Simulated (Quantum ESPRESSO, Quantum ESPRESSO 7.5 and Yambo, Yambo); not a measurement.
# Quasiparticle gap of SnF2 (1T monolayer) in Yambo

Aim: the G0W0 gap of SnF2 (1T monolayer) on PBE, step by step.

Program: Quantum ESPRESSO 7.5 and Yambo 5.3.0. Level of theory: PBE and many-body steps on it, plane waves. Results are calculated unless marked as measured.

**1. Starting point**

The cell holds 3 atoms: 1 Sn and 2 F. Cell: a = 3.489 Å, b = 3.489 Å, c = 14.000 Å, α = 90.0°, β = 90.0°, γ = 120.0°. Vacuum lies along c.

The structure was relaxed with PBE. The runs that relaxed it are not among those shown.

**2. Ground state**

This step: Quantum ESPRESSO 7.5; DFT, PBE, plane waves, norm-conserving pseudopotentials.

The ground-state density comes first.

Input file pw.in:

```
&control
  calculation = 'scf'
  prefix = 'x'
  outdir = 'o'
  pseudo_dir = 'pseudo'
/
&system
  ibrav = 0
  nat = 3
  ntyp = 2
  ecutwfc = 84.0
  nbnd = 23
  force_symmorphic = .true.
/
&electrons
  conv_thr = 1e-10
  electron_maxstep = 80
  mixing_beta = 0.5
/
ATOMIC_SPECIES
  Sn 118.71 Sn.upf
  F 18.998 F.upf
CELL_PARAMETERS angstrom
  3.4886110692 0.0000000002 0.0000000000
  -1.7443055348 3.0212258097 0.0000000000
  0.0000000000 0.0000000000 14.0000000000
ATOMIC_POSITIONS crystal
  Sn 0.0000000000 0.0000000000 0.5000000000
  F 0.3333333333 0.6666666667 0.5924081708
  F 0.6666666667 0.3333333333 0.4075918292
K_POINTS automatic
  12 12 1 0 0 0
```

On the command line:

```console
$ OMP_NUM_THREADS=1 mpirun -n 4 pw.x -nk 4 -in pw.in > pw.out
```

The log of the run:

```text
Program PWSCF v.7.5 starts

     This program is part of the open-source Quantum ESPRESSO suite
     for quantum simulation of materials; please cite
         "P. Giannozzi et al., J. Phys.:Condens. Matter 21 395502 (2009);
         "P. Giannozzi et al., J. Phys.:Condens. Matter 29 465901 (2017);
         "P. Giannozzi et al., J. Chem. Phys. 152 154105 (2020);
     in publications or presentations arising from this work. More details at
     Message from routine setup:
     using ibrav=0 with symmetry is DISCOURAGED, use correct ibrav instead

     G-vector sticks info

     bravais-lattice index     =            0
     lattice parameter (alat)  =       6.5925  a.u.
     unit-cell volume          =     995.7731 (a.u.)^3
     number of atoms/cell      =            3
     number of atomic types    =            2
     number of electrons       =        36.00
     number of Kohn-Sham states=           23
     kinetic-energy cutoff     =      84.0000  Ry
     charge density cutoff     =     336.0000  Ry
     scf convergence threshold =      1.0E-10
     mixing beta               =       0.5000
     number of iterations used =            8  plain     mixing
     Exchange-correlation= PBE
                           (   1   4   3   4   0   0   0)

     celldm(1)=   6.592519  celldm(2)=   0.000000  celldm(3)=   0.000000
     celldm(4)=   0.000000  celldm(5)=   0.000000  celldm(6)=   0.000000

     crystal axes: (cart. coord. in units of alat)
               a(1) = (   1.000000   0.000000   0.000000 )
               a(2) = (  -0.500000   0.866025   0.000000 )
               a(3) = (   0.000000   0.000000   4.013058 )

     reciprocal axes: (cart. coord. in units 2 pi/alat)
               b(1) = (  1.000000  0.577350 -0.000000 )
               b(2) = ( -0.000000  1.154701  0.000000 )
               b(3) = (  0.000000 -0.000000  0.249187 )
     Pseudo is Norm-conserving + core correction, Zval = 22.0
     Generated using ONCVPSP code by D. R. Hamann
     Using radial grid of 1628 points,  6 beta functions with:
     Pseudo is Norm-conserving + core correction, Zval =  7.0
     Generated using ONCVPSP code by D. R. Hamann
     Using radial grid of  832 points,  5 beta functions with:
     Sn               22.00   118.71000     Sn( 1.00)
     F                 7.00    18.99800     F ( 1.00)

     12 Sym. Ops., with inversion, found

   Cartesian axes

     site n.     atom                  positions (alat units)
         1        Sn     tau(   1) = (   0.0000000   0.0000000   2.0065292  )
         2        F      tau(   2) = (  -0.0000000   0.5773503   2.3773686  )
         3        F      tau(   3) = (   0.5000000   0.2886751   1.6356898  )

     number of k points=    19
                       cart. coord. in units 2pi/alat
        k(    1) = (   0.0000000   0.0000000   0.0000000), wk =   0.0138889
        k(    2) = (  -0.0000000   0.0962250   0.0000000), wk =   0.0833333
        k(    3) = (  -0.0000000   0.1924501   0.0000000), wk =   0.0833333
        k(    4) = (  -0.0000000   0.2886751   0.0000000), wk =   0.0833333
        k(    5) = (  -0.0000000   0.3849002   0.0000000), wk =   0.0833333
        k(    6) = (  -0.0000000   0.4811252   0.0000000), wk =   0.0833333
        k(    7) = (   0.0000000  -0.5773503   0.0000000), wk =   0.0416667
        k(    8) = (   0.0833333   0.1443376   0.0000000), wk =   0.0833333
        k(    9) = (   0.0833333   0.2405626   0.0000000), wk =   0.1666667
        k(   10) = (   0.0833333   0.3367877   0.0000000), wk =   0.1666667
     [... 7 further rows ...]
        k(   18) = (   0.2500000   0.5292377   0.0000000), wk =   0.1666667
        k(   19) = (   0.3333333   0.5773503   0.0000000), wk =   0.0277778

     Dense  grid:   103553 G-vectors     FFT dimensions: (  40,  40, 160)

     Initial potential from superposition of free atoms

     starting charge      35.9984, renormalised to      36.0000
     Starting wfcs are   21 randomized atomic wfcs +    2 random wfcs

     per-process dynamical memory:    81.9 Mb

     Self-consistent Calculation

     iteration #  1     ecut=    84.00 Ry     beta= 0.50

     total energy              =    -541.69153763 Ry
     estimated scf accuracy    <       0.45423251 Ry

     iteration #  2     ecut=    84.00 Ry     beta= 0.50

     total energy              =    -541.82152979 Ry
     estimated scf accuracy    <       0.15160681 Ry

     iteration #  3     ecut=    84.00 Ry     beta= 0.50

     total energy              =    -541.85016945 Ry
     estimated scf accuracy    <       0.00469662 Ry

     iteration #  4     ecut=    84.00 Ry     beta= 0.50

     total energy              =    -541.85070362 Ry
     estimated scf accuracy    <       0.00061959 Ry

     iteration #  5     ecut=    84.00 Ry     beta= 0.50

     total energy              =    -541.85073326 Ry
     estimated scf accuracy    <       0.00004703 Ry

     iteration #  6     ecut=    84.00 Ry     beta= 0.50

     total energy              =    -541.85074530 Ry
     estimated scf accuracy    <       0.00002622 Ry

     iteration #  7     ecut=    84.00 Ry     beta= 0.50

     total energy              =    -541.85074156 Ry
     estimated scf accuracy    <       0.00000896 Ry

     iteration #  8     ecut=    84.00 Ry     beta= 0.50

     total energy              =    -541.85074290 Ry
     estimated scf accuracy    <       0.00000004 Ry

     iteration #  9     ecut=    84.00 Ry     beta= 0.50

     total energy              =    -541.85074291 Ry
     estimated scf accuracy    <       0.00000001 Ry

     iteration # 10     ecut=    84.00 Ry     beta= 0.50

     total energy              =    -541.85074291 Ry
     estimated scf accuracy    <          9.7E-10 Ry

     iteration # 11     ecut=    84.00 Ry     beta= 0.50

     End of self-consistent calculation

          k = 0.0000 0.0000 0.0000 ( 12989 PWs)   bands (ev):

  -130.7973 -86.5788 -86.5788 -86.5755 -24.6757 -24.4152 -22.8209 -22.8209
   -22.7872 -22.7259 -22.7259  -9.2681  -5.8737  -5.8737  -5.7458  -5.7458
    -5.7071  -3.8720   0.3895   4.2081   4.8857   5.5743   5.8497

          k =-0.0000 0.0962 0.0000 ( 12987 PWs)   bands (ev):

  -130.7973 -86.5789 -86.5789 -86.5755 -24.6624 -24.4377 -22.8134 -22.8107
   -22.7834 -22.7271 -22.7069  -9.2582  -6.0079  -5.9345  -5.8110  -5.7251
    -5.6989  -3.7364   0.5866   4.2824   4.9730   5.0369   5.9674

          k =-0.0000 0.1925 0.0000 ( 12987 PWs)   bands (ev):

  -130.7973 -86.5791 -86.5789 -86.5755 -24.6286 -24.4923 -22.8028 -22.7932
   -22.7710 -22.7306 -22.6405  -9.2275  -6.3274  -6.0617  -5.9636  -5.7065
    -5.6822  -3.4104   1.1095   3.7407   4.6906   5.3036   5.3368

          k =-0.0000 0.2887 0.0000 ( 12965 PWs)   bands (ev):

     [... further k-points ...]

     highest occupied, lowest unoccupied level (ev):    -2.0329    0.3895

!    total energy              =    -541.85074291 Ry
     estimated scf accuracy    <          6.3E-11 Ry

     The total energy is the sum of the following terms:
     one-electron contribution =   -1461.82189728 Ry
     hartree contribution      =     724.40559113 Ry
     xc contribution           =     -76.13264902 Ry
     ewald contribution        =     271.69821227 Ry

     convergence has been achieved in  11 iterations

     XML data file, charge density, pseudopotentials, collected wavefunctions

=------------------------------------------------------------------------------=
   JOB DONE.
=------------------------------------------------------------------------------=
```

Wall time 27 s (4 MPI ranks of Arm Neoverse V1, shared host); peak memory 0.56 GiB.

This step gave:

| Quantity | Value |
| --- | --- |
| total energy | -7372.2549 eV |
| gap | 2.422 eV |
| k of the valence top | 0.3333, 0.3333, 0 |
| k of the conduction bottom | 0, 0, 0 |
| least direct gap | 2.909 eV |

The gap is indirect, with the least direct gap 0.49 eV higher.

**3. Bands along the symmetry lines**

The cheap functional maps the bands first; the places of the edges decide which points the dearer methods must see.

Input file pw.in:

```
&control
  calculation = 'bands'
  prefix = 'x'
  outdir = 'o'
  pseudo_dir = 'pseudo'
/
&system
  ibrav = 0
  nat = 3
  ntyp = 2
  ecutwfc = 84.0
  nbnd = 24
  force_symmorphic = .true.
/
&electrons
  conv_thr = 1e-9
  electron_maxstep = 80
  diago_full_acc = .true.
  diago_thr_init = 5e-6
/
ATOMIC_SPECIES
  Sn 118.71 Sn.upf
  F 18.998 F.upf
CELL_PARAMETERS angstrom
  3.4886110692 0.0000000002 0.0000000000
  -1.7443055348 3.0212258097 0.0000000000
  0.0000000000 0.0000000000 14.0000000000
ATOMIC_POSITIONS crystal
  Sn 0.0000000000 0.0000000000 0.5000000000
  F 0.3333333333 0.6666666667 0.5924081708
  F 0.6666666667 0.3333333333 0.4075918292
K_POINTS crystal
  25
  0.00000000 0.00000000 0.00000000 1
  0.06250000 0.00000000 0.00000000 1
  0.12500000 0.00000000 0.00000000 1
  0.18750000 0.00000000 0.00000000 1
  0.25000000 0.00000000 0.00000000 1
  0.31250000 0.00000000 0.00000000 1
  0.37500000 0.00000000 0.00000000 1
  0.43750000 0.00000000 0.00000000 1
  0.50000000 0.00000000 0.00000000 1
  0.47916667 0.04166667 0.00000000 1
  0.45833333 0.08333333 0.00000000 1
  0.43750000 0.12500000 0.00000000 1
  0.41666666 0.16666666 0.00000000 1
  0.39583333 0.20833333 0.00000000 1
  0.37500000 0.25000000 0.00000000 1
  0.35416666 0.29166666 0.00000000 1
  0.33333333 0.33333333 0.00000000 1
  0.29166666 0.29166666 0.00000000 1
  0.25000000 0.25000000 0.00000000 1
  0.20833333 0.20833333 0.00000000 1
  0.16666666 0.16666666 0.00000000 1
  0.12500000 0.12500000 0.00000000 1
  0.08333333 0.08333333 0.00000000 1
  0.04166667 0.04166667 0.00000000 1
  0.00000000 0.00000000 0.00000000 1
```

The log of the run:

```text
[banner, memory and clock lines left out]
Program PWSCF v.7.5 starts

     Atomic positions and unit cell read from directory:
     o/x.save/

     Message from routine setup:
     using ibrav=0 with symmetry is DISCOURAGED, use correct ibrav instead

     G-vector sticks info

     bravais-lattice index     =            0
     lattice parameter (alat)  =       6.5925  a.u.
     unit-cell volume          =     995.7731 (a.u.)^3
     number of atoms/cell      =            3
     number of atomic types    =            2
     number of electrons       =        36.00
     number of Kohn-Sham states=           24
     kinetic-energy cutoff     =      84.0000  Ry
     charge density cutoff     =     336.0000  Ry
     Exchange-correlation= PBE
                           (   1   4   3   4   0   0   0)

     celldm(1)=   6.592519  celldm(2)=   0.000000  celldm(3)=   0.000000
     celldm(4)=   0.000000  celldm(5)=   0.000000  celldm(6)=   0.000000

     crystal axes: (cart. coord. in units of alat)
               a(1) = (   1.000000   0.000000   0.000000 )
               a(2) = (  -0.500000   0.866025   0.000000 )
               a(3) = (   0.000000   0.000000   4.013058 )

     reciprocal axes: (cart. coord. in units 2 pi/alat)
               b(1) = (  1.000000  0.577350 -0.000000 )
               b(2) = ( -0.000000  1.154701  0.000000 )
               b(3) = (  0.000000 -0.000000  0.249187 )
     Pseudo is Norm-conserving + core correction, Zval = 22.0
     Generated using ONCVPSP code by D. R. Hamann
     Using radial grid of 1628 points,  6 beta functions with:
     Pseudo is Norm-conserving + core correction, Zval =  7.0
     Generated using ONCVPSP code by D. R. Hamann
     Using radial grid of  832 points,  5 beta functions with:
     Sn               22.00   118.71000     Sn( 1.00)
     F                 7.00    18.99800     F ( 1.00)

     12 Sym. Ops., with inversion, found

   Cartesian axes

     site n.     atom                  positions (alat units)
         1        Sn     tau(   1) = (   0.0000000   0.0000000   2.0065292  )
         2        F      tau(   2) = (  -0.0000000   0.5773503   2.3773686  )
         3        F      tau(   3) = (   0.5000000   0.2886751   1.6356898  )

     number of k points=    25
                       cart. coord. in units 2pi/alat
        k(    1) = (   0.0000000   0.0000000   0.0000000), wk =   0.0800000
        k(    2) = (   0.0625000   0.0360844   0.0000000), wk =   0.0800000
        k(    3) = (   0.1250000   0.0721688   0.0000000), wk =   0.0800000
[...]
[... 13 further rows ...]
        k(   24) = (   0.0416667   0.0721688   0.0000000), wk =   0.0800000
        k(   25) = (   0.0000000   0.0000000   0.0000000), wk =   0.0800000

     Dense  grid:   103553 G-vectors     FFT dimensions: (  40,  40, 160)

     The potential is recalculated from file :
     o/x.save/charge-density

     Starting wfcs are   21 randomized atomic wfcs +    3 random wfcs

     Band Structure Calculation

     End of band structure calculation

          k = 0.0000 0.0000 0.0000 ( 12989 PWs)   bands (ev):

  -130.7974 -86.5789 -86.5789 -86.5756 -24.6757 -24.4153 -22.8209 -22.8209
   -22.7872 -22.7259 -22.7259  -9.2681  -5.8737  -5.8737  -5.7458  -5.7458
    -5.7071  -3.8721   0.3895   4.2081   4.8857   5.5743   5.5743   5.8497

          k = 0.0625 0.0361 0.0000 ( 12991 PWs)   bands (ev):

[...]
k = 0.1250 0.0722 0.0000 ( 12997 PWs)   bands (ev):

[...]
k = 0.0417 0.0722 0.0000 ( 12987 PWs)   bands (ev):

[...]
k = 0.0000 0.0000 0.0000 ( 12989 PWs)   bands (ev):

[...]
-22.7872 -22.7259 -22.7259  -9.2681  -5.8737  -5.8737  -5.7458  -5.7458
    -5.7071  -3.8721   0.3895   4.2081   4.8857   5.5743   5.5743   5.8497

     XML data file, pseudopotentials, collected wavefunctions
```

The job ended after 8.2 s (4 MPI ranks; peak memory 0.41 GiB).

Numbers from this step:

- gap: 2.422 eV
- k of the valence top: 0.3333, 0.3333, 0
- k of the conduction bottom: 0, 0, 0
- least direct gap: 2.909 eV

The gap is 2.422 eV, as in the run before at this level.

The electronic bands at the labelled points (eV, zero at the top of the highest filled band):

| point | band 15 | band 16 | band 17 | band 18 | band 19 | band 20 | band 21 | band 22 |
| --- | --- | --- | --- | --- | --- | --- | --- | --- |
| Γ | -3.71 | -3.71 | -3.67 | -1.84 | 2.42 | 6.24 | 6.92 | 7.61 |
| halfway | -4.08 | -3.67 | -3.63 | -0.99 | 3.78 | 4.67 | 7.16 | 7.21 |
| M | -4.23 | -3.69 | -3.60 | -0.30 | 2.61 | 5.64 | 6.78 | 8.45 |
| halfway | -4.36 | -3.74 | -3.61 | -0.15 | 3.00 | 5.38 | 5.75 | 9.41 |
| K | -4.59 | -3.67 | -3.67 | 0.00 | 3.90 | 3.90 | 5.89 | 10.48 |
| halfway | -3.99 | -3.80 | -3.59 | -0.80 | 4.23 | 4.36 | 6.33 | 7.52 |
| Γ | -3.71 | -3.71 | -3.67 | -1.84 | 2.42 | 6.24 | 6.92 | 7.61 |

**4. Empty states on the mesh, 9×9×1 mesh, 134 bands**

The sums over transitions need many empty states on a uniform mesh; this step solves for them.

Input file pw.in:

```
&control
  calculation = 'nscf'
  prefix = 'x'
  outdir = 'o'
  pseudo_dir = 'pseudo'
/
&system
  ibrav = 0
  nat = 3
  ntyp = 2
  ecutwfc = 84.0
  nbnd = 134
  force_symmorphic = .true.
/
&electrons
  conv_thr = 1e-9
  electron_maxstep = 80
  diago_full_acc = .true.
  diago_thr_init = 5e-6
/
ATOMIC_SPECIES
  Sn 118.71 Sn.upf
  F 18.998 F.upf
CELL_PARAMETERS angstrom
  3.4886110692 0.0000000002 0.0000000000
  -1.7443055348 3.0212258097 0.0000000000
  0.0000000000 0.0000000000 14.0000000000
ATOMIC_POSITIONS crystal
  Sn 0.0000000000 0.0000000000 0.5000000000
  F 0.3333333333 0.6666666667 0.5924081708
  F 0.6666666667 0.3333333333 0.4075918292
K_POINTS automatic
  9 9 1 0 0 0
```

The log of the run:

```text
[banner, memory and clock lines left out]
Program PWSCF v.7.5 starts

     Atomic positions and unit cell read from directory:
     o/x.save/

     Message from routine setup:
     using ibrav=0 with symmetry is DISCOURAGED, use correct ibrav instead

     G-vector sticks info

     bravais-lattice index     =            0
     lattice parameter (alat)  =       6.5925  a.u.
     unit-cell volume          =     995.7731 (a.u.)^3
     number of atoms/cell      =            3
     number of atomic types    =            2
     number of electrons       =        36.00
     number of Kohn-Sham states=          134
     kinetic-energy cutoff     =      84.0000  Ry
     charge density cutoff     =     336.0000  Ry
     Exchange-correlation= PBE
                           (   1   4   3   4   0   0   0)

     celldm(1)=   6.592519  celldm(2)=   0.000000  celldm(3)=   0.000000
     celldm(4)=   0.000000  celldm(5)=   0.000000  celldm(6)=   0.000000

     crystal axes: (cart. coord. in units of alat)
               a(1) = (   1.000000   0.000000   0.000000 )
               a(2) = (  -0.500000   0.866025   0.000000 )
               a(3) = (   0.000000   0.000000   4.013058 )

     reciprocal axes: (cart. coord. in units 2 pi/alat)
               b(1) = (  1.000000  0.577350 -0.000000 )
               b(2) = ( -0.000000  1.154701  0.000000 )
               b(3) = (  0.000000 -0.000000  0.249187 )
     Pseudo is Norm-conserving + core correction, Zval = 22.0
     Generated using ONCVPSP code by D. R. Hamann
     Using radial grid of 1628 points,  6 beta functions with:
     Pseudo is Norm-conserving + core correction, Zval =  7.0
     Generated using ONCVPSP code by D. R. Hamann
     Using radial grid of  832 points,  5 beta functions with:
     Sn               22.00   118.71000     Sn( 1.00)
     F                 7.00    18.99800     F ( 1.00)

     12 Sym. Ops., with inversion, found

   Cartesian axes

     site n.     atom                  positions (alat units)
         1        Sn     tau(   1) = (   0.0000000   0.0000000   2.0065292  )
         2        F      tau(   2) = (  -0.0000000   0.5773503   2.3773686  )
         3        F      tau(   3) = (   0.5000000   0.2886751   1.6356898  )

     number of k points=    12
                       cart. coord. in units 2pi/alat
        k(    1) = (   0.0000000   0.0000000   0.0000000), wk =   0.0246914
        k(    2) = (  -0.0000000   0.1283001   0.0000000), wk =   0.1481481
        k(    3) = (  -0.0000000   0.2566001   0.0000000), wk =   0.1481481
[...]
k(   11) = (   0.2222222   0.5132002   0.0000000), wk =   0.2962963
        k(   12) = (   0.3333333   0.5773503   0.0000000), wk =   0.0493827

     Dense  grid:   103553 G-vectors     FFT dimensions: (  40,  40, 160)

     The potential is recalculated from file :
     o/x.save/charge-density

     Starting wfcs are   21 randomized atomic wfcs +  113 random wfcs

     Band Structure Calculation

     End of band structure calculation

          k = 0.0000 0.0000 0.0000 ( 12989 PWs)   bands (ev):

  -130.7974 -86.5789 -86.5789 -86.5756 -24.6757 -24.4153 -22.8209 -22.8209
   -22.7872 -22.7259 -22.7259  -9.2681  -5.8738  -5.8738  -5.7458  -5.7458
    -5.7071  -3.8721   0.3895   4.2081   4.8857   5.5743   5.5743   5.8497
[...]
[... 5 further rows ...]
[...]
51.1777  51.6153  51.6153  52.1202  52.7210  52.7211

          k =-0.0000 0.1283 0.0000 ( 12999 PWs)   bands (ev):

[...]
[... 5 further rows ...]
[...]
50.1520  50.5097  50.7290  50.9810  51.2485  51.3510

          k =-0.0000 0.2566 0.0000 ( 12969 PWs)   bands (ev):

[...]
29.1989  29.3114  29.3484  29.8772  30.6147  31.6399  31.8739  31.9221
     [... 5 further rows ...]
    46.7020  46.7427  47.0523  47.8768  48.0611  48.2141  48.6651  48.8881
    48.9789  49.3405  49.9568  50.2571  50.6200  50.7660

          k =-0.0000 0.3849 0.0000 ( 12942 PWs)   bands (ev):

     [... further k-points ...]

     highest occupied, lowest unoccupied level (ev):    -2.0329    0.3895

     XML data file, pseudopotentials, collected wavefunctions
```

The job ended after 47 s (4 MPI ranks; peak memory 0.87 GiB; 3.1 min of CPU time).

This step gave:

```yaml
gap: 2.422 eV
k_of_the_valence_top: 0.3333, 0.3333, 0
k_of_the_conduction_bottom: 0, 0, 0
least_direct_gap: 3.017 eV
k_points_computed: 12
lowest_point_of_the_top_converged_band_above_the_valence_top: 49.54 eV
```

On this mesh the gap is 2.422 eV.

(Continued in part 2 of 2.)

[Paths, hosts, dates, memory and timing lines, banners, echoed tables and standing remarks are left out of the program output.]

[Logs are printed without paths, hosts, clocks, repeated set-up lines and the standing remarks that a program may print on its own settings, such as how far it seeks lower states.]

[Runs of the session that timed out or met a known fault of the program may be left out.]

[Hosts, paths, dates, database ids (printed as entryN), source tags and the programs' standing remarks are cut or masked in the printed files.]
